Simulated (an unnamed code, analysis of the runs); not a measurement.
```json
{"subject": "linear K chain: one bond drawn out", "lattice_ang": [[7.5, 0.0, 0.0], [0.0, 7.5, 0.0], [0.0, 0.0, 51.1832]], "atoms": [["K", 0.5, 0.5, 0.0], ["K", 0.5, 0.5, 0.0837], ["K", 0.5, 0.5, 0.1673], ["K", 0.5, 0.5, 0.251], ["K", 0.5, 0.5, 0.3346], ["K", 0.5, 0.5, 0.4183], ["K", 0.5, 0.5, 0.498], ["K", 0.5, 0.5, 0.5817], ["K", 0.5, 0.5, 0.6654], ["K", 0.5, 0.5, 0.749], ["K", 0.5, 0.5, 0.8327], ["K", 0.5, 0.5, 0.9163]], "method": "DFT PBE, plane waves, PAW; transmission of a junction in a chain (and 6 further levels or steps)", "program": "unnamed code and analysis of the runs above", "settings_of_one_run": "stretch of the bond -0.2 Å, cutoff 420 eV, 1×1×3 k-mesh, smearing width 0.05 eV", "cost": "12 runs, 20 min in all on 4 threads of AMD EPYC 7R43, shared host (the runs of this entry)", "notes": "The lead’s cell of one atom keeps the chain straight and evenly spaced; a zigzag or dimerised form may lie lower.", "results": {"conductance_bond_stretched_by_minus_0p2_a": "0.998 G₀", "conductance_bond_stretched_by_0p3_a": "0.994 G₀", "conductance_bond_stretched_by_0p7_a": "0.961 G₀", "conductance_bond_stretched_by_1p2_a": "0.875 G₀", "conductance_bond_stretched_by_1p8_a": "0.708 G₀", "conductance_bond_stretched_by_2p5_a": "0.468 G₀", "conductance_bond_stretched_by_3p3_a": "0.221 G₀", "conductance_bond_stretched_by_4p2_a": "0.0715 G₀", "mean_slope_of_ln_g_over_the_4_widest_gaps": "0.96 per Å, one decade in 2.39 Å"}}
```

[Logs are printed without paths, hosts, clocks, repeated set-up lines and the standing remarks that a program may print on its own settings, such as how far it seeks lower states.]

[Hosts, paths, dates, database ids (printed as entryN), source tags and the programs' standing remarks are cut or masked in the printed files.]
